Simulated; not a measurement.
# PbO (model cell, started as layered BN type), mode at Γ of 206.0i cm⁻¹, pattern of space group no. 164: energy from the parent against largest atomic shift, fitted and tested on a withheld row

System: PbO (model cell, started as layered BN type), mode at Γ of 206.0i cm⁻¹, pattern of space group no. 164, 2 Pb and 2 O in the cell. Cell as run: a = 4.239, b = 4.239, c = 5.243 Å, angles 90.0, 90.0, 120.0°, 4 atoms. From the study “PbO (model cell, started as layered BN type): following an unstable mode”.

Method: DFT PBEsol, scalar-relativistic, plane waves, PAW. Settings shared by all rows: cutoff 420 eV. Each path keeps the symmetry of its pattern, so a lower phase may lie along a pattern not tried. Spin-orbit coupling is left out, which can matter for the heavy elements here. The starting cell was built on a prototype and not taken from a measurement, so the phase need not exist.

Computed values, one withheld:

```
largest atomic shift (Å)  energy from the parent (meV/atom)
                       0                                0.0
                    0.04                                  ?
                    0.08                               -4.0
                    0.14                              -11.7
                    0.22                              -25.6
                    0.32                              -41.0
                    0.45                              -30.9
                     0.6                              101.2
```

Q: Choose a law, fit it, and give the withheld energy from the parent (largest atomic shift = 0.04 Å).

**Law.** Measured from the parent, where it is zero, the energy is expanded in even powers of the amplitude, as for a mode whose two signs are alike. In symbols, E = c2 u² + c4 u⁴ + c6 u⁶, with energy from the parent in meV/atom.

**Fit.** Least squares on 6 rows gives c2 = -635.098, c4 = 2176.22 and c6 = 1024.36.

```
largest atomic shift (Å)  computed     fit  computed − fit
                    0.08      -4.0   -3.98           -0.02
                    0.14     -11.7  -11.60           -0.10
                    0.22     -25.6  -25.52           -0.08
                    0.32     -41.0  -41.11            0.11
                    0.45     -30.9  -30.86           -0.04
                     0.6     101.2  101.20            0.00
```

The quadratic term is negative, so the parent is unstable along this mode; the fit's minimum lies at u = 0.365 Å, 43.6 meV/atom down.

**Prediction.** At largest atomic shift = 0.04 Å the law predicts -1.01 meV/atom. The computed value is -1.0 meV/atom, within one unit of its last digit of the prediction. The row lies between zero, where the law vanishes, and the first fitted row, so this is an interpolation. The miss is of the size of the rounding of the printed values.

Measured cost of this study's runs, whether or not they are used above (PBEsol, PbO, 4 atoms, cutoff 420 eV):

| run | k-mesh | hardware | runs | wall time |
| --- | --- | --- | --- | --- |
| SCF | 6×6×4 | 4 threads of Arm Neoverse N1, shared host | 1 | 3.9 s |
| cell relaxation | 9×9×4 | 4 threads of Arm Neoverse N1, overloaded host | 1 | 58 s |
| cell relaxation | 10×10×4 | 4 threads of Arm Neoverse N1, overloaded host | 1 | 18 s |
| DFPT phonons and Raman tensors | 10×10×4 | 4 threads of Arm Neoverse N1, shared host | 1 | 33 min |
| SCF | 10×10×4 | 4 threads of Arm Neoverse N1, shared host | 8 | 6.3 to 9 s each |

[Logs are printed without paths, hosts, clocks, repeated set-up lines and the standing remarks that a program may print on its own settings, such as how far it seeks lower states.]

[Hosts, paths, dates, database ids (printed as entryN), source tags and the programs' standing remarks are cut or masked in the printed files.]
